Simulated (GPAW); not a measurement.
## How AgI absorbs and reflects light

Aim: the dielectric function of AgI, and the optical constants that follow from it. The cell comes from an older database entry, whose edges can differ from later determinations, mostly by under a per cent.

Calculated with GPAW 26.7.0; DFT, PBE, plane-wave PAW (GPAW data sets), scalar-relativistic, RPA, optical limit.

The database entry behind the starting cell differs from later determinations by our own check (about 0.3 % short), so it need not match the best structure at ambient conditions.

### Step 1. The starting structure

Symmetry: F-43m, No. 216, cubic system. The conventional cell has a = 6.473 Å, b = 6.473 Å, c = 6.473 Å, α = 90.00°, β = 90.00°, γ = 90.00°. I has 4 Ag at 2.80 Å nearest. Ag has 4 I at 2.80 Å nearest. Farther neighbours and most contacts between anions are not listed.

Structure file:

```cif
data_structure
_symmetry_space_group_name_H-M 'P 1'
_symmetry_Int_Tables_number 1
_cell_length_a 4.5771
_cell_length_b 4.5771
_cell_length_c 4.5771
_cell_angle_alpha 60.000
_cell_angle_beta 60.000
_cell_angle_gamma 60.000
_cell_volume 67.80
loop_
_atom_site_label
_atom_site_type_symbol
_atom_site_fract_x
_atom_site_fract_y
_atom_site_fract_z
_atom_site_occupancy
I1 I 0.75000 0.75000 0.75000 1
Ag2 Ag 0.00000 0.00000 0.00000 1
```

### Step 2. Ground state

First the ground state: is it a metal or has it a gap?

This step: DFT, PBE, plane-wave PAW (GPAW data sets), scalar-relativistic, ground state (GPAW 26.7.0).

Contents of gs.py:

```python
from ase import Atoms
from ase.dft.bandgap import bandgap
from gpaw import GPAW, PW, FermiDirac

atoms = Atoms(['I', 'Ag'],
              cell=[[0.000000000000, 3.236500000000, 3.236500000000],
                    [3.236500000000, 0.000000000000, 3.236500000000],
                    [3.236500000000, 3.236500000000, 0.000000000000]],
              scaled_positions=[[0.750000000000, 0.750000000000, 0.750000000000],
                                [0.000000000000, 0.000000000000, 0.000000000000]],
              pbc=[True, True, True])
atoms.calc = GPAW(mode=PW(500), xc='PBE', kpts={'size': (6, 6, 6), 'gamma': True},
                  occupations=FermiDirac(0.05), maxiter=150, txt='gs.txt')
print('energy (eV)', atoms.get_potential_energy())
print('Fermi level (eV)', atoms.calc.get_fermi_level())
print('valence electrons', atoms.calc.get_number_of_electrons())
print('gap (eV)', bandgap(atoms.calc, output=None)[0])
print('direct gap (eV)', bandgap(atoms.calc, direct=True, output=None)[0])
atoms.calc.write('gs.gpw')
```

Command:

```sh
OMP_NUM_THREADS=1 python gs.py
```

Numbers of over 12 decimals in the logs are rounded to 6 here.

Output:

```text
__  _  _
 | _ |_)|_||  |
 |__||  | ||/\| - 26.7.0

Versions:
  Python: 3.12.14
  ASE:    3.29.0
  Numpy:  2.5.5
  Scipy:  1.18.1
  Libxc:  7.0.0

Input parameters:
  mode=PW(ecut=500.0),
  kpts=MonkhorstPack(size=(6, 6, 6), gamma=True),
  maxiter=150,
  occupations=Occupations(name='fermi-dirac', width=0.05, fixmagmom=False),
  xc=XC(name='PBE')

Diagonalizing LCAO Hamiltonian
Converting LCAO to pw mode

                      I

       Ag

Atoms  # Å, Bohr magnetons
|   | symbol |        x |        y |        z |    initial magnetic moments |
| 0 |      I | 4.854750 | 4.854750 | 4.854750 | ( 0.0000,  0.0000,  0.0000) |
| 1 |     Ag | 0.000000 | 0.000000 | 0.000000 | ( 0.0000,  0.0000,  0.0000) |

Unit cell  # Å
| periodic |        x |        y |        z |  lengths |    angles |
|      yes | 0.000000 | 3.236500 | 3.236500 | 4.577102 | 60.000000 |
|      yes | 3.236500 | 0.000000 | 3.236500 | 4.577102 | 60.000000 |
|      yes | 3.236500 | 3.236500 | 0.000000 | 4.577102 | 60.000000 |

Number of symmetries: 24
Symmetry operations  # r_c * U_cc + t_c -> r_c
|    | kind |            matrix            |
|  0 |  E   |  1, 0, 0,  0, 1, 0,  0, 0, 1 |
|  1 |  σ   |  1, 0, 0,  0, 0, 1,  0, 1, 0 |
|  2 |  σ   |  1, 0,-1,  0, 1,-1,  0, 0,-1 |
|  3 |  C3  |  1, 0,-1,  0, 0,-1,  0, 1,-1 |
|  4 |  C3  |  1,-1, 0,  0,-1, 1,  0,-1, 0 |
|  5 |  σ   |  1,-1, 0,  0,-1, 0,  0,-1, 1 |
|  6 |  σ   |  0, 1, 0,  1, 0, 0,  0, 0, 1 |
|  7 |  C3  |  0, 1, 0,  0, 0, 1,  1, 0, 0 |
|  8 |  C2  |  0, 1,-1,  1, 0,-1,  0, 0,-1 |
|  9 |  S4  |  0, 1,-1,  0, 0,-1,  1, 0,-1 |
| 10 |  C3  |  0, 0, 1,  1, 0, 0,  0, 1, 0 |
| 11 |  σ   |  0, 0, 1,  0, 1, 0,  1, 0, 0 |
| 12 |  S4  |  0, 0,-1,  1, 0,-1,  0, 1,-1 |
| 13 |  C3  |  0, 0,-1,  0, 1,-1,  1, 0,-1 |
| 14 |  S4  |  0,-1, 1,  1,-1, 0,  0,-1, 0 |
| 15 |  C2  |  0,-1, 1,  0,-1, 0,  1,-1, 0 |
| 16 |  C3  |  0,-1, 0,  1,-1, 0,  0,-1, 1 |
| 17 |  S4  |  0,-1, 0,  0,-1, 1,  1,-1, 0 |
| 18 |  S4  | -1, 1, 0, -1, 0, 1, -1, 0, 0 |
| 19 |  C3  | -1, 1, 0, -1, 0, 0, -1, 0, 1 |
| 20 |  C3  | -1, 0, 1, -1, 1, 0, -1, 0, 0 |
| 21 |  S4  | -1, 0, 1, -1, 0, 0, -1, 1, 0 |
| 22 |  σ   | -1, 0, 0, -1, 1, 0, -1, 0, 1 |
| 23 |  C2  | -1, 0, 0, -1, 0, 1, -1, 1, 0 |

BZ-sampling:
  Number of BZ points: 216
  Number of IBZ points: 16

  Monkhorst-Pack size: [6, 6, 6]
  Monkhorst-Pack shift: [0.083333, 0.083333, 0.083333]

K-points  # in reciprocal-cell coordinates
|     |                                coordinates |     weight |
|   0 | (  0.00000000,   0.00000000,   0.00000000) | 0.00462963 |
|   1 | (  0.16666667,   0.16666667,   0.00000000) | 0.02777778 |
|   2 | (  0.16666667,   0.16666667,   0.16666667) | 0.03703704 |
|   3 | (  0.33333333,   0.16666667,   0.16666667) | 0.05555556 |
|   4 | (  0.33333333,   0.33333333,  -0.33333333) | 0.05555556 |
|   5 | (  0.33333333,   0.33333333,   0.00000000) | 0.02777778 |
|   6 | (  0.33333333,   0.33333333,   0.16666667) | 0.11111111 |
|   7 | (  0.33333333,   0.33333333,   0.33333333) | 0.03703704 |
|   8 | (  0.50000000,   0.33333333,  -0.33333333) | 0.11111111 |
|   9 | (  0.50000000,   0.33333333,  -0.16666667) | 0.05555556 |
| ... |                                            |            |
|  15 | (  0.50000000,   0.50000000,   0.50000000) | 0.01851852 |

Plane wave coefficients: 1759
Cutoff: 500.0 eV

Spin-components: 1 (collinear spins)
Bands:           16
Projectors:      11
Spin-degeneracy: 2
Datatype:        complex128

Parallelization:
  kpt:    1
  domain: 1
  band:   1

Density:
  Valence electrons: 24.0
  Components: 1
  Grid points: [24 24 24]
  Charge: 0.0  # |e|

Potential:
  Grid points: [24 24 24]

species:
  I:
    name:    Iodine
    id:
    Z:       53.0
    valence: 7
    core:    46
    charge:  0.0  # [|e|]
    compensation charges:
      type: gauss
      rc: 0.37  # [Å]
      lmax: 2
    cutoffs:
      filter: 2.06  # [Å]
      core: 2.90  # [Å]
    projectors
    | kind |    occ | energy [eV] | rcut [Å] |
    |   5s |  2.000 |     -17.382 |    1.164 |
    |   5p |  5.000 |      -7.088 |    1.164 |
    |    s |        |       9.829 |    1.164 |
    |    p |        |      20.123 |    1.164 |
    |    d |        |       0.000 |    1.164 |

    Using partial waves for I as LCAO basis

  Ag:
    name:    Silver
    id:
    Z:       47.0
    valence: 17
    core:    30
    charge:  0.0  # [|e|]
    compensation charges:
      type: gauss
      rc: 0.40  # [Å]
      lmax: 2
    cutoffs:
      filter: 2.35  # [Å]
      core: 2.19  # [Å]
    projectors
    | kind |    occ | energy [eV] | rcut [Å] |
    |   5s |  1.000 |      -4.401 |    1.286 |
    |   4p |  6.000 |     -58.577 |    1.328 |
    |   5p |  0.000 |      -0.738 |    1.328 |
    |   4d | 10.000 |      -7.446 |    1.180 |
    |    s |        |      22.811 |    1.286 |
    |    d |        |      19.766 |    1.180 |

    Using partial waves for Ag as LCAO basis

Reference energy: -338138.622020  # eV

eigensolver:
  PPCG
  Converge bands: occupied
  niter=2

density mixing:
  MSR1-Mixer
  Pratt-step length: 0.05
  Maximum mixing coefficient: 0.75
  Old densities: 10
  SVD Regularization: 0.005
  Good broyden scale: 1.0
  Trust region scale: 1.0
  Backstep threshold: 4.0
  History deletion threshold: 6.0
  Fourier metric: weight=20.0, sigma=0.015

occupation numbers:
  Fermi-Dirac:
    width: 0.0500  # eV

poisson solver:
  ecut: 4000.0  # eV

xc functional:
  name: PBE with 2 nearest neighbor stencil

convergence criteria:
- Maximum [total energy] change in last 3 cyles: 0.0005 eV / valence electron
- Maximum integral of absolute [dens]ity change: 0.0001 electrons / valence electron
- Maximum integral of absolute [eigenst]ate change: 4e-08 eV^2 / valence electron
maximum number of iterations: 150

SCF iterations
|iter     |      energy | eigst |  dens |
|iter:   1||   -4.919478 | -0.55 |       |
|iter:   2||   -4.901367 | -2.71 | -1.61 |
|iter:   3||   -4.849119 | -1.97 | -1.65 |
|iter:   4||   -4.847434 | -3.21 | -2.00 |
|iter:   5||   -4.847495c| -4.00 | -2.34 |
|iter:   6||   -4.847514c| -5.73 | -3.34 |
|iter:   7||   -4.847518c| -6.79 | -3.74 |
|iter:   8||   -4.847518c| -7.53c| -4.85c|

Converged in 8 steps
SCF loop duration: 4.485 s (0.561 s/step)
Energy contributions relative to reference atoms: (reference = -338138.622020)

Energy contributions:
  Kinetic:          10.254138
  Coulomb:         -10.044694
  Zero:              0.078703
  External:          0.000000
  Xc:               -5.135664
  Entropy:          -0.000000
  Spinorbit:         0.000000
  ----------------------------
  Free energy:      -4.847518
  Extrapolated:     -4.847518

dipole moment: (-15.058898, -15.058898, -15.058898)  # |e|*Ang

Fermi level: 3.856
Eigenvalues  # (at kpt = [0.000, 0.000, 0.000])
| band index |      eig [eV] | occ [0-2] |
|          0 |       -50.960 |     2.000 |
|        ... |               |           |
|          4 |        -1.122 |     2.000 |
|          5 |        -1.122 |     2.000 |
|          6 |        -1.122 |     2.000 |
|          7 |         0.057 |     2.000 |
|          8 |         0.057 |     2.000 |
|          9 |         3.157 |     2.000 |
|         10 |         3.157 |     2.000 |
|         11 |         3.157 |     2.000 |
|         12 |         4.494 |     0.000 |
|         13 |         8.895 |     0.000 |
|         14 |         8.895 |     0.000 |
|         15 |         8.895 |     0.000 |

Gap: 1.337 eV
Transition (v -> c):
  (s=0, k=0, n=11, [0.00, 0.00, 0.00]) -> (s=0, k=0, n=12, [0.00, 0.00, 0.00])
No difference between direct/indirect transitions

--- standard output ---
energy (eV) -4.847518
Fermi level (eV) 3.855531
valence electrons 24.0
gap (eV) 1.337191
direct gap (eV) 1.337191
```

Wall time 6.3 s (1 thread of Intel Xeon Platinum 8488C (Sapphire Rapids), shared host); peak memory 0.15 GiB.

Numbers from this step:

| Item | Value |
| --- | --- |
| energy | -4.848 eV |
| Fermi energy | 3.856 eV |
| gap on the k-mesh | 1.337 eV |
| direct gap on the mesh | 1.337 eV |
| electrons | 24 |

There is a gap, 1.34 eV on this mesh (points off the mesh can give less), so no carriers' term is needed.

### Step 3. Bands for the response

At the fixed density, many empty bands are solved on the mesh of the response, since the spectrum sums over them.

This step: DFT, PBE, plane-wave PAW (GPAW data sets), scalar-relativistic, bands at fixed density (GPAW 26.7.0).

Contents of nscf.py:

```python
from ase.dft.bandgap import bandgap
from gpaw import GPAW, FermiDirac

calc = GPAW('gs.gpw').fixed_density(kpts={'size': (9, 9, 9), 'gamma': True}, nbands=52, convergence={'bands': 46},
                                    occupations=FermiDirac(0.001), txt='nscf.txt')
print('gap (eV)', bandgap(calc, output=None)[0])
print('direct gap (eV)', bandgap(calc, direct=True, output=None)[0])
print('top band over the Fermi level (eV)', min(calc.get_eigenvalues(kpt=k)[45] for k in range(len(calc.get_ibz_k_points()))) - calc.get_fermi_level())
calc.write('full.gpw', mode='all')
```

Command:

```sh
OMP_NUM_THREADS=1 python nscf.py
```

Output:

```text
Diagonalizing LCAO Hamiltonian
Converting LCAO to pw mode
convergence criteria:
- Maximum integral of absolute [eigenst]ate change: 4e-08 eV^2 / valence electron
maximum number of iterations: 150

SCF iterations
|iter     |      energy | eigst |  dens |
|iter:   1||             | +3.63 |       |
|iter:   2||             | +2.24 |       |
|iter:   3||             | +1.19 |       |
|iter:   4||             | -0.14 |       |
|iter:   5||             | -1.25 |       |
|iter:   6||             | -2.28 |       |
|iter:   7||             | -3.13 |       |
|iter:   8||             | -4.08 |       |
|iter:   9||             | -4.88 |       |
|iter:  10||             | -5.82 |       |
|iter:  11||             | -6.52 |       |
|iter:  12||             | -7.30 |       |
|iter:  13||             | -7.85c|       |
SCF steps: 13
  __  _  _
 | _ |_)|_||  |
 |__||  | ||/\| - 26.7.0

Versions:
  Python: 3.12.14
  ASE:    3.29.0
  Numpy:  2.5.5
  Scipy:  1.18.1
  Libxc:  7.0.0

Input parameters:
  mode=PW(ecut=500.0),
  convergence={'bands': 46},
  gpts=array([24, 24, 24]),
  kpts=MonkhorstPack(size=(9, 9, 9), gamma=True),
  maxiter=150,
  nbands=52,
  occupations=Occupations(name='fermi-dirac', width=0.001, fixmagmom=False),
  parallel={},
  xc=XC(name='PBE')

--- standard output ---
gap (eV) 1.337191
direct gap (eV) 1.337191
top band over the Fermi level (eV) 31.571034
```

Run time: 43 s. Hardware: 1 thread; peak memory 0.22 GiB.

### Step 4. Dielectric function, RPA

Transitions between filled and empty bands, summed over the zone, give the optical response, so mesh, band count and broadening shape it.

The induced potential is part of this response.

This step: DFT, PBE, plane-wave PAW (GPAW data sets), scalar-relativistic, RPA, optical limit (GPAW 26.7.0).

Contents of df.py:

```python
from gpaw.response.df import DielectricFunction

df = DielectricFunction('full.gpw', frequencies={'type': 'nonlinear', 'domega0': 0.03, 'omega2': 8},
                        ecut=30,
                        eta=0.1,
                        nbands=46,
                        txt='df.txt')
for direction in ['x']:
    df.get_dielectric_function(xc='RPA', direction=direction, filename=f'df_{direction}.csv')
```

Command:

```sh
OMP_NUM_THREADS=1 python df.py
```

Output:

```text
Using integrator: PointIntegrator
NonLinearFrequencyDescriptor(from 0.000 to 89.957 eV, 531 points)
Nonperiodic BCs:  [False False False]
Using integrator: PointIntegrator
NonLinearFrequencyDescriptor(from 0.000 to 89.957 eV, 531 points)
Nonperiodic BCs:  [False False False]

Calculating chi0 body with:
    Ground state adapter containing:
    Number of spins: 1
    Number of kpoints: 729
    Number of irreducible kpoints: 35
    Number of completely occupied states: 12
    Number of partially occupied states: 12

    Linear response parametrization:
    q_c: [0.0, 0.0, 0.0]
    Number of frequency points: 531
    Planewave cutoff: 30.0
    Number of bands: 46
    Number of planewaves: 27
    Broadening (eta): 0.1

Integrating chi0 body.

Symmetries of q_c:
    Direct symmetries (Uq -> q): 24
    Indirect symmetries (TUq -> q): 24
In total 48 allowed symmetries.

35 groups of equivalent kpoints. 95.198903% reduction.

Integral kind: spectral function

Calculating chi0 optical extensions with:
    Ground state adapter containing:
    Number of spins: 1
    Number of kpoints: 729
    Number of irreducible kpoints: 35
    Number of completely occupied states: 12
    Number of partially occupied states: 12

    Linear response parametrization:
    Number of frequency points: 531
    Planewave cutoff: 30.0
    Number of bands: 46
    Number of planewaves: 27
    Broadening (eta): 0.1
Integrating chi0 head and wings.

Symmetries of q_c:
    Direct symmetries (Uq -> q): 24
    Indirect symmetries (TUq -> q): 24
In total 48 allowed symmetries.

35 groups of equivalent kpoints. 95.198903% reduction.

Integral kind: spectral function wings
```

Elapsed: 8.4 s, on 1 thread; peak memory 0.25 GiB.

This step gave:

- electronic dielectric constant ε∞, mean over x, y and z (by symmetry where fewer were run): 5.066
- main peak of Im epsilon, first axis: 5.517 eV
- centre of weight of the strongest loss peak in the window: 16.40 eV

(Part 1 of 2 ends here.)

[Machine, clock and banner lines and Python warnings are left out of the logs.]

[Logs are printed without paths, hosts, clocks, repeated set-up lines and the standing remarks that a program may print on its own settings, such as how far it seeks lower states.]

[Hosts, paths, dates, database ids (printed as entryN), source tags and the programs' standing remarks are cut or masked in the printed files.]
